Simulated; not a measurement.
**BeH2 (model cell, started as CdI2 type): phonons and vibrational spectra**

The structure is trigonal, space group P-3m1 (No. 164). Conventional cell: a = 2.310 Å, b = 2.310 Å, c = 4.102 Å, α = 90.00°, β = 90.00°, γ = 120.00°. Nearest to Be lie 6 H at 1.60 Å. Nearest to H lie 3 Be at 1.60 Å. Farther neighbours are not listed.

| Property | Result |
| --- | --- |
| method | DFT PBEsol, scalar-relativistic, plane waves, PAW |
| program | unnamed code |
| settings of one run | cutoff 420 eV, 12×12×6 k-mesh, 6×6×2 q-mesh, fixed occupations |
| cost | 5 runs, 7.7 min in all on 4 threads of Arm Neoverse N1, shared host (the runs of this entry) |
| notes | The structure was built from a prototype and need not be the compound’s stable phase. The program’s warnings: phonon interpolation lacks quadrupole term and rigid motions above zero. The program warns that the interpolation holds no quadrupole term, so branches close to Γ can be off in this crystal. The starting cell was built on a prototype and not taken from a measurement, so the phase need not exist. The q mesh stands for a supercell only 8.2 Å across, so branches between the solved wavevectors are rough. These are harmonic frequencies at zero temperature: anharmonic shifts, linewidths and thermal expansion are left out. |
| space group after relaxation (within 0.01 Å) | P-3m1 |
| volume per atom | 6.32 Å³ |
| gap on the k-mesh | 3.82 eV |
| highest optical mode at the zone centre (no LO-TO term) | 1369 cm⁻¹ |
| top of the zone-centre spectrum with the field | 1369 cm⁻¹ |
| lowest optical zone-centre mode | 757 cm⁻¹ |
| mean high-frequency dielectric constant | 5.38 |
| mean static dielectric constant | 14.4 |
| largest Born charge (third of the trace) | 1.66 e |
| lowest mode on the q mesh (acoustic modes at Γ apart) | 52.3 cm⁻¹ |
| highest frequency on the path or at a solved wavevector | 1444 cm⁻¹ |
| zero-point energy per atom | 175 meV |
| heat capacity at 300 K | 7.99 J/(mol atoms K) |
| vibrational entropy at 300 K | 5.66 J/(mol atoms K) |
| Debye temperature (second moment) | 1913 K |
| imaginary modes on the 6×6×2 q mesh | none |

The structure is a minimum as far as tested: no mode is imaginary at the 14 irreducible wavevectors of the 6×6×2 mesh, and the softest away from the acoustic zeros lies at 52 cm⁻¹. Without the field, the optical modes at Γ span 757 to 1369 cm⁻¹.

[Hosts, paths, dates, database ids (printed as entryN), source tags and the programs' standing remarks are cut or masked in the printed files.]
